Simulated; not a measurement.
Entries from a set of simulations; values are calculated unless marked as measured.

### 1T-GeBr2 monolayer in a perpendicular field

The cell holds 3 atoms: 2 Br and 1 Ge. Cell: a = 4.002 Å, b = 4.002 Å, c = 21.252 Å, α = 90.0°, β = 90.0°, γ = 120.0°. Vacuum lies along c.

```xyz
3
Lattice="4.0019 0.0000 0.0000 -2.0010 3.4658 0.0000 0.0000 0.0000 21.2523" Properties=species:S:1:pos:R:3
Br    2.0010    1.1553    9.0000
Ge    0.0000    0.0000   10.6262
Br    0.0000    2.3105   12.2523
```

| Property | Result |
| --- | --- |
| method | plane-wave DFT, PBE-D3(BJ), built-in PAW (and 2 further levels or steps) |
| program | unnamed code |
| settings of one run | cutoff 420 eV, 18×18×1 k-mesh, smearing width 0.02585 eV, 1 layers, stack 1T-GeBr2 monolayer |
| cost | 10 runs, 78 s in all on 4 threads of AMD EPYC 9R14 (Zen 4), shared host (the runs of this entry) |
| notes | The program’s warnings: xc potential rough in thin density. Semilocal functionals give gaps that are too small, and excitons are not included. The field series itself is without spin-orbit coupling. |
| gap without field | 2.36 eV |
| ionisation energy, upper face | 6.46 eV |
| electron affinity, upper face | 4.10 eV |
| equivalent conductor thickness, atoms held | 4.91 Å |

The induced dipole equals that of a perfect conductor 4.91 Å thick, while the outer atoms lie 3.25 Å apart; an out-of-plane ε follows only once a thickness t is chosen, by 1 − 1/ε = 4.91 Å / t. The gap stays within 0.01 eV of 2.36 eV over the fields run, up to 0.5 V/Å in size.

[Logs are printed without paths, hosts, clocks, repeated set-up lines and the standing remarks that a program may print on its own settings, such as how far it seeks lower states.]

[Hosts, paths, dates, database ids (printed as entryN), source tags and the programs' standing remarks are cut or masked in the printed files.]

[Maps of the electrostatic potential energy from the program leave out the sawtooth potential of an applied field or a dipole correction, so their vacuum need not be flat; planar profiles and work functions include it.]
